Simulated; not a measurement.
## What other settings do to the phonons of Na3TeF (model cell, started as antiperovskite)

Aim: a phonon run on Na3TeF (model cell, started as antiperovskite) at the usual settings, then tests of other inputs against it.

Program: an electronic-structure code. Level of theory: DFT PBEsol, scalar-relativistic, plane waves, PAW; PAW set soft_1. Results are calculated unless marked as measured.

The structure was built from a prototype and need not be the compound's stable phase.

### Step 1. The structure

Symmetry: Pm-3m, No. 221, cubic system. The conventional cell has a = 4.667 Å, b = 4.667 Å, c = 4.667 Å, α = 90.00°, β = 90.00°, γ = 90.00°. Nearest to Te lie 12 Na at 3.30 Å. Nearest to F lie 6 Na at 2.33 Å. Nearest to Na lie 2 F at 2.33 Å and 4 Te at 3.30 Å and 8 Na at 3.30 Å. Farther neighbours and most contacts between anions are not listed.

Coordinates:

```cif
data_structure
_symmetry_space_group_name_H-M 'Pm-3m'
_symmetry_Int_Tables_number 221
_cell_length_a 4.6665
_cell_length_b 4.6665
_cell_length_c 4.6665
_cell_angle_alpha 90.000
_cell_angle_beta 90.000
_cell_angle_gamma 90.000
_cell_volume 101.62
loop_
_atom_site_label
_atom_site_type_symbol
_atom_site_symmetry_multiplicity
_atom_site_Wyckoff_symbol
_atom_site_fract_x
_atom_site_fract_y
_atom_site_fract_z
_atom_site_occupancy
Te1 Te 1 a 0.00000 0.00000 0.00000 1
F1 F 1 b 0.50000 0.50000 0.50000 1
Na1 Na 3 c 0.50000 0.50000 0.00000 1
```

### Step 2. Zone-centre response

The cell comes from relaxations at this level that are not shown. The zone centre comes first: it holds the modes that light can see, as far as symmetry allows. The response to a homogeneous field gives the Born charges and the dielectric tensor.

The input, input.yaml:

```yaml
crystal:
  lattice:
    - [4.6665272377, 0.0, 0.0]
    - [0.0, 4.6665272377, 0.0]
    - [0.0, 0.0, 4.6665272377]
  atoms:
    - { symbol: Te, position: [0.0, 0.0, 0.0] }
    - { symbol: F, position: [0.5, 0.5, 0.5] }
    - { symbol: Na, position: [0.5, 0.5, 0.0] }
    - { symbol: Na, position: [0.5, 0.0, 0.5] }
    - { symbol: Na, position: [0.0, 0.5, 0.5] }
kpoints:
  mp_grid: { grid: [8, 8, 8] }
hamiltonian:
  xc: pbesol
  pseudopotentials: { kind: paw, paw: { folder: soft_1 }, xc_functional: pbe }
scf:
  occupations: { method: fixed }
output:
  eigenvalues: true
phonons:
  method: dfpt
  dielectric: true
  rigid_motions: translations
```

On the command line:

```bash
dft run input.yaml --threads 4 --pin off --max-ram 16384MiB --backend cpu --events-out ev --progress --plain --runs-dir out
```

Numbers of over 12 decimals in the logs are rounded to 6 here.

Output:

```text
Engine: dft, aarch64-unknown-linux-gnu
Pseudopotentials: kind: paw
Pseudopotential: Te, paw, valence charge 16, recommended cutoff 420 eV (normal), soft_1/Te.paw
Pseudopotential: F, paw, valence charge 7, recommended cutoff 420 eV (normal), soft_1/F.paw
Pseudopotential: Na, paw, valence charge 9, recommended cutoff 420 eV (normal), soft_1/Na.paw
Functional definition: PBEsol
  exchange = pbesol_x
  correlation = pbesol_c
Crystal: 5 atoms, lattice volume = 101.621 Å³
Basis set: ecut = 420 eV, 1935 PW (Γ), exchange–correlation on 64×64×64 points (8 copies of the dense FFT grid, shifted against one another)
Bands: 30, of which v1, the nominal top of the filled ones, is band 25 counted from 1 (24 counted from 0)
Symmetry: 48 space group operations
k-points: 170 of 512 (irreducible under 2 space group operations, time reversal used)
Non-local potential: Te, projectors of the file, l = 0: 2, l = 1: 2, l = 2: 2, l = 3: 1
Non-local potential: F, projectors of the file, l = 0: 2, l = 1: 2, l = 2: 1
Non-local potential: Na, projectors of the file, l = 0: 3, l = 1: 2, l = 2: 1
PAW form: soft (Blöchl's): semilocal exchange-correlation on the pseudo side does not see the compensation charge
PAW frozen core: Te, regenerated for the run's functional, and the local potential with it (the file was generated under x = pbe(κ = 0.804, μ = 0.219515), c = pbe(β = 0.066725))
PAW frozen core: F, regenerated for the run's functional, and the local potential with it (the file was generated under x = pbe(κ = 0.804, μ = 0.219515), c = pbe(β = 0.066725))
PAW frozen core: Na, regenerated for the run's functional, and the local potential with it (the file was generated under x = pbe(κ = 0.804, μ = 0.219515), c = pbe(β = 0.066725))
PAW one-centre angular grid: Te, 590 points (default); XC on 64 Gauss nodes
PAW one-centre angular grid: F, 110 points (default); XC on 64 Gauss nodes
PAW one-centre angular grid: Na, 110 points (default); XC on 64 Gauss nodes
Initial density: superposition of atomic densities (chi_scale 0.1, normalization cell, long waves kept (reshape's long-wave potential 0.00 eV rms))
Initial wavefunctions: pseudopotential atomic-orbital guess
Functional: x = pbesol(κ = 0.804, μ = 0.123457), c = pbesol(β = 0.046)
SCF iter   1: F=—  HF=-12147.894779 eV  |F-HF|=—  |Δ(HF+E_count)|=         —  Δρ=2.85e-1  dr2=8.52e1  ethr=3.10e-3  ⟨swp⟩=5.0  Hψ=21054  notcnv=0  defer=425
preconditioner: auto → Resta (q_TF=auto, 2.424 Å⁻¹)  ε∞=4.7  [insulator: Δε(μ)=0.000 eV  Ē_g=7.118 eV  n_scr=26 (ndim 8)  ℏωp=13.8 eV  f_vac=0.000  ε∞_Penn≈4.7]
SCF iter   2: F=—  HF=-12139.064880 eV  |F-HF|=—  |Δ(HF+E_count)|=    8.83e0  Δρ=1.64e-1  dr2=1.41e1  ethr=3.10e-3  ⟨swp⟩=3.8  Hψ=13413  notcnv=0  defer=468
SCF iter   3: F=—  HF=-12135.302697 eV  |F-HF|=—  |Δ(HF+E_count)|=    3.76e0  Δρ=5.21e-2  dr2=1.60e0  ethr=3.10e-3  ⟨swp⟩=3.1  Hψ=11086  notcnv=0  defer=427
SCF iter   4: F=—  HF=-12135.073854 eV  |F-HF|=—  |Δ(HF+E_count)|=   2.29e-1  Δρ=1.47e-2  dr2=2.35e-1  ethr=3.10e-3  ⟨swp⟩=2.2  Hψ=8131  notcnv=0  defer=387
SCF iter   5: F=—  HF=-12135.031160 eV  |F-HF|=—  |Δ(HF+E_count)|=   4.27e-2  Δρ=4.31e-3  dr2=3.19e-2  ethr=4.70e-4  ⟨swp⟩=2.0  Hψ=7840  notcnv=0  defer=490
SCF iter   6: F=—  HF=-12135.024486 eV  |F-HF|=—  |Δ(HF+E_count)|=   6.67e-3  Δρ=2.75e-3  dr2=1.21e-2  ethr=6.38e-5  ⟨swp⟩=2.2  Hψ=6226  notcnv=0  defer=496
SCF iter   7: F=—  HF=-12135.020740 eV  |F-HF|=—  |Δ(HF+E_count)|=   3.75e-3  Δρ=1.01e-3  dr2=1.31e-3  ethr=2.43e-5  ⟨swp⟩=2.3  Hψ=6363  notcnv=0  defer=496
SCF iter   8: F=—  HF=-12135.020549 eV  |F-HF|=—  |Δ(HF+E_count)|=   1.91e-4  Δρ=6.06e-4  dr2=5.24e-4  ethr=2.62e-6  ⟨swp⟩=1.6  Hψ=6630  notcnv=0  defer=492
SCF iter   9: F=—  HF=-12135.020390 eV  |F-HF|=—  |Δ(HF+E_count)|=   1.59e-4  Δρ=1.27e-4  dr2=2.59e-5  ethr=1.05e-6  ⟨swp⟩=2.0  Hψ=6123  notcnv=0  defer=481
SCF iter  10: F=—  HF=-12135.020381 eV  |F-HF|=—  |Δ(HF+E_count)|=   8.48e-6  Δρ=3.07e-5  dr2=1.03e-6  ethr=5.18e-8  ⟨swp⟩=2.0  Hψ=6478  notcnv=0  defer=430
SCF iter  11: F=—  HF=-12135.020381 eV  |F-HF|=—  |Δ(HF+E_count)|=   2.93e-7  Δρ=3.46e-6  dr2=9.43e-9  ethr=2.07e-9  ⟨swp⟩=2.0  Hψ=7419  notcnv=0  defer=410
SCF iter  12: F=—  HF=-12135.020382 eV  |F-HF|=—  |Δ(HF+E_count)|=  7.71e-10  Δρ=9.66e-7  dr2=8.21e-10  ethr=1.89e-11  ⟨swp⟩=2.0  Hψ=8985  notcnv=0  defer=410
SCF iter  13: F=—  HF=-12135.020382 eV  |F-HF|=—  |Δ(HF+E_count)|=  3.82e-10  Δρ=4.11e-7  dr2=1.36e-10  ethr=1.00e-12  ⟨swp⟩=15.6  Hψ=37161  notcnv=0
SCF iter  14: F=-12135.020382 eV  HF=-12135.020382 eV  |F-HF|=3.64e-12  |Δ(HF+E_count)|=  2.00e-11  Δρ=1.04e-7  dr2=9.54e-12  ethr=1.00e-12  ⟨swp⟩=6.4  Hψ=22703  notcnv=0
SCF 1 converged in 14 iterations: F = -12135.020382 eV  dr2 = 9.54e-12
  greatest PAW one-centre occupation: 0.999 electrons in one spin orbital (limit 2), on the Na atom at site 4 (counted from 0), in its partial waves of l = 0
DFPT response loops at Γ: preconditioner auto → Resta (q_TF=auto, 2.424 Å⁻¹)  ε∞=5.2 (no band partly filled); β = 1.00, the filter's whole step (`scf.mixing.beta` (0.50) is not read by the response loops at its default; to damp them type it under 1.00, their step now; it binds the ground state too); Broyden in place of MSR1
── the response to a field inside a basis, on 8×8×8 k-points: an SCF that follows is theirs, and a resumed run solves both again ──
Bands: 26, of which v1, the nominal top of the filled ones, is band 25 counted from 1 (24 counted from 0)
k-points: 20 of 512
Initial density: handed on by an earlier stage of this run
Initial wavefunctions: pseudopotential atomic-orbital guess (no wavefunctions were taken with the density)
Eigensolver: Dense (20 Hₖ)
SCF iter   1: F=—  HF=-12134.994896 eV  |F-HF|=—  |Δ(HF+E_count)|=         —  Δρ=1.91e-4  dr2=1.02e-5  ethr=1.00e-1
preconditioner: auto → Resta (q_TF=auto, 2.424 Å⁻¹)  ε∞=4.3  [insulator: Δε(μ)=2.611 eV  Ē_g=7.594 eV  n_scr=26 (ndim 8)  ℏωp=13.8 eV  f_vac=0.000  ε∞_Penn≈4.3]
SCF iter   2: F=—  HF=-12134.994897 eV  |F-HF|=—  |Δ(HF+E_count)|=   2.58e-7  Δρ=6.82e-5  dr2=3.10e-6  ethr=2.05e-8
SCF iter   3: F=—  HF=-12134.994897 eV  |F-HF|=—  |Δ(HF+E_count)|=   3.97e-7  Δρ=3.82e-5  dr2=7.07e-7  ethr=6.20e-9
SCF iter   4: F=-12134.994897 eV  HF=-12134.994897 eV  |F-HF|=5.80e-9  |Δ(HF+E_count)|=   1.33e-7  Δρ=3.86e-6  dr2=1.22e-8  ethr=1.41e-9
SCF 1 converged in 4 iterations: F = -12134.994897 eV  dr2 = 1.22e-8
DFPT response loops at Γ: preconditioner auto → none (the input reference at scf.mixing.eps_inf says where Resta's filter doesn't serve); β = 0.50; Broyden in place of MSR1
SCF converged after 14 iterations
Free energy (F): -12135.020382 eV
Harris-Foulkes:  -12135.020382 eV  (|F-HF|=3.64e-12)
Internal energy: -12135.020382 eV  (E = F + TS)
E sigma→0 (E₀):  -12135.020382 eV
Fermi energy:    4.772029 eV
--- Per-component energies (eV) ---
  E_band       = -924.979341
  E_kinetic    = 712.425716
  E_local      = -6365.797171  (includes V_loc(G=0)·N_el)
  E_nonlocal   = 993.708286
  E_hartree    = 2422.421205
  E_xc         = -308.121293
  E_vxc        = -343.217185  (∫ρ·V_xc dr)
  E_paw        = -5644.918337  (= ΣΔE_a)
  E_vpaw       = -766.942311  (= ΣTr[D̂ρ^β])
  E_aug_tail   = 0.001033  (compensation charges beyond the density's cutoff)
  E_ewald      = -3945.321156
  E_core_change = 0.581335  (= ΣΔE_core)
  E_smearing   = -0.000000  (= −TS)
  E_closure    = 0.000000  (closes the sum)
  Σ components = -12135.020382   (vs F -12135.020382, Δ=0.00e0)
--- Band table (eV; the first three rows and the last of 170) ---
  k-point 0: bands = [... 21 lower, 0.3342, 4.5073, 4.5073, 4.5073, 6.9614, 8.8800, 8.8800, 13.0744, ... 1 higher]
  k-point 1: bands = [... 21 lower, 0.3375, 4.0533, 4.5164, 4.5164, 7.3208, 8.9572, 9.3252, 12.5088, ... 1 higher]
  k-point 2: bands = [... 21 lower, 0.3458, 3.2876, 4.5387, 4.5387, 7.8764, 9.1654, 10.4761, 11.7848, ... 1 higher]
  k-point 169: bands = [... 21 lower, 0.1419, 3.2648, 3.2648, 3.2648, 8.9990, 8.9990, 8.9990, 11.2075, ... 1 higher]
--- Phonons (Γ-DFPT): 4 representative perturbations + reference, on 170 of 512 k-points (Σ response iterations 13) ---
  k mesh reduced under 2 symmetry operations, with k and −k counted as one. Each operation leaves every solved perturbation unchanged. A smaller set is not considered because the run solves the response to a homogeneous field
  ASR residual: 2.070e-3 → 0.000e0 eV/Å²; symmetrization residual: 1.208e-5 eV/Å²
  ASR residual per site (eV/Å²): 2.27e-5 1.70e-3 2.07e-3 2.07e-3 2.07e-3
  Γ frequencies (cm⁻¹): 0.00 0.00 0.00 107.86 107.86 107.86 123.99 123.99 123.99 188.40 188.40 188.40 237.97 237.97 237.97
  ε∞ (high-frequency dielectric tensor):
        4.149283     0.000000     0.000000
        0.000000     4.149283     0.000000
        0.000000     0.000000     4.149283
  ε⁰ (static dielectric tensor: ions relaxed, cell fixed):
       10.549400     0.000000    -0.000000
        0.000000    10.549400     0.000000
       -0.000000     0.000000    10.549400
  ε⁰ − ε∞ (ionic part):
        6.400117     0.000000    -0.000000
        0.000000     6.400117     0.000000
       -0.000000     0.000000     6.400117
  softest optical mode at Γ: 107.86 cm⁻¹; the repairs (sum rule, projections) moved no ω² at Γ by more than (5.20 cm⁻¹)²
  Born effective charges Z* (e; rows j = field, columns β = displacement):
    site 0:
        -1.92308    0.00000   -0.00000
        -0.00000   -1.92308   -0.00000
         0.00000    0.00000   -1.92308
    site 1:
        -1.46506   -0.00000   -0.00000
         0.00000   -1.46506    0.00000
         0.00000   -0.00000   -1.46506
    site 2:
         1.30303   -0.00000    0.00000
         0.00000    1.30303   -0.00000
         0.00000    0.00000    0.78209
    site 3:
         1.30303   -0.00000   -0.00000
        -0.00000    0.78209   -0.00000
         0.00000    0.00000    1.30303
    site 4:
         0.78209    0.00000   -0.00000
         0.00000    1.30303   -0.00000
         0.00000    0.00000    1.30303
  Z* charge neutrality: 7.050e-3 e pre-enforcement
  solved inside a basis spanned on kpoints, on 8×8×8 k-points, its susceptibility summed on 12×12×12: ε∞ is read to err by 1.3e-2, Z* by 1.9e-2 e (field_mesh: kpoints solves on kpoints); Z* is corrected for what the basis lacks
  optical modes at Γ without the LO–TO term, one row a degenerate level:
      ω (cm⁻¹)  modes    IR ((D/Å)²/amu)
        107.86      3             6.3873
        123.99      3             0.0000
        188.40      3             8.7513
        237.97      3             6.7515
  optical modes at Γ + LO–TO along q̂ = [1.0000, 0.0000, 0.0000]:
      ω (cm⁻¹)  modes    IR ((D/Å)²/amu)
        107.86      2             4.2582
        123.99      3             0.0000
        129.70      1             0.4396
        188.40      2             5.8342
        211.20      1             0.7418
        237.97      2             4.5010
        281.50      1             6.1153
  optical modes at Γ + LO–TO along q̂ = [0.0000, 1.0000, 0.0000]:
      ω (cm⁻¹)  modes    IR ((D/Å)²/amu)
        107.86      2             4.2582
        123.99      3             0.0000
        129.70      1             0.4396
        188.40      2             5.8342
        211.20      1             0.7418
        237.97      2             4.5010
        281.50      1             6.1153
  optical modes at Γ + LO–TO along q̂ = [0.0000, 0.0000, 1.0000]:
      ω (cm⁻¹)  modes    IR ((D/Å)²/amu)
        107.86      2             4.2582
        123.99      3             0.0000
        129.70      1             0.4396
        188.40      2             5.8342
        211.20      1             0.7418
        237.97      2             4.5010
        281.50      1             6.1153
```

The job ended after 93 s (4 threads of Arm Neoverse V1, shared host; peak memory 2 GiB; 5.9 min of CPU time).

Reading the cycles: dr2 is the Hartree energy of the density residual (eV), the measure of convergence; HF is the Harris–Foulkes estimate of the energy, which meets the free energy F at convergence.

Numbers from this step:

```yaml
gap_on_the_k_mesh: 2.189 eV
volume_per_atom: 20.32 Å³
sum_rule_residual_before_enforcement: 0.002070 eV/Å²
miss_of_the_charge_sum_rule: 0.007050 e
estimated_error_of_the_dielectric_tensor: 0.01325
estimated_error_of_the_born_charges: 0.01907 e
point_group: m-3m
highest_optical_mode_at_the_zone_centre_no_lo_to_term: 238.0 cm⁻¹
lowest_optical_zone_centre_mode: 107.9 cm⁻¹
mean_high_frequency_dielectric_constant: 4.149
largest_born_charge_third_of_the_trace: -1.923 e
mean_static_dielectric_constant: 10.55
top_of_the_zone_centre_spectrum_with_the_field: 281.5 cm⁻¹
```

Without the LO-TO term. Patterns of degenerate modes are one choice out of their space. The modes at Γ (shares of kinetic energy by element, %):

| mode | frequency (cm⁻¹) | symmetry | Te % | F % | Na % |
| --- | --- | --- | --- | --- | --- |
| 1 | 0.0 | acoustic | 59 | 9 | 32 |
| 2 | 0.0 | acoustic | 59 | 9 | 32 |
| 3 | 0.0 | acoustic | 59 | 9 | 32 |
| 4 | 107.9 | T1u | 41 | 8 | 51 |
| 5 | 107.9 | T1u | 41 | 8 | 51 |
| 6 | 107.9 | T1u | 41 | 8 | 51 |
| 7 | 124.0 | T2u | 0 | 0 | 100 |
| 8 | 124.0 | T2u | 0 | 0 | 100 |
| 9 | 124.0 | T2u | 0 | 0 | 100 |
| 10 | 188.4 | T1u | 0 | 30 | 70 |
| 11 | 188.4 | T1u | 0 | 30 | 70 |
| 12 | 188.4 | T1u | 0 | 30 | 70 |
| 13 | 238.0 | T1u | 0 | 53 | 46 |
| 14 | 238.0 | T1u | 0 | 53 | 46 |
| 15 | 238.0 | T1u | 0 | 53 | 46 |

Displacements in mode 5 (107.9 cm⁻¹), the largest set to 1:
```
Te1 -0.26 -0.12  0.63
F2   0.30  0.14 -0.72
Na3  0.39  0.18 -1.00
Na4  0.39  0.19 -0.94
Na5  0.42  0.18 -0.94
```

Displacements in mode 13 (238.0 cm⁻¹), the largest set to 1:
```
Te1  0.00 -0.01 -0.03
F2   0.00  0.45  1.00
Na3  0.00  0.04 -0.84
Na4  0.00 -0.38  0.08
Na5  0.00  0.04  0.08
```

Before it was imposed, the acoustic sum rule was missed by 0.0021 eV/Å² and the charge sum rule by 0.0071 e. Small misses are needed for a sound result but don't prove that mesh and cutoff are converged. The lowest optical mode is real, 108 cm⁻¹.

[end of part 1 of 2]

[Logs are printed without paths, hosts, clocks, repeated set-up lines and the standing remarks that a program may print on its own settings, such as how far it seeks lower states.]

[Hosts, paths, dates, database ids (printed as entryN), source tags and the programs' standing remarks are cut or masked in the printed files.]
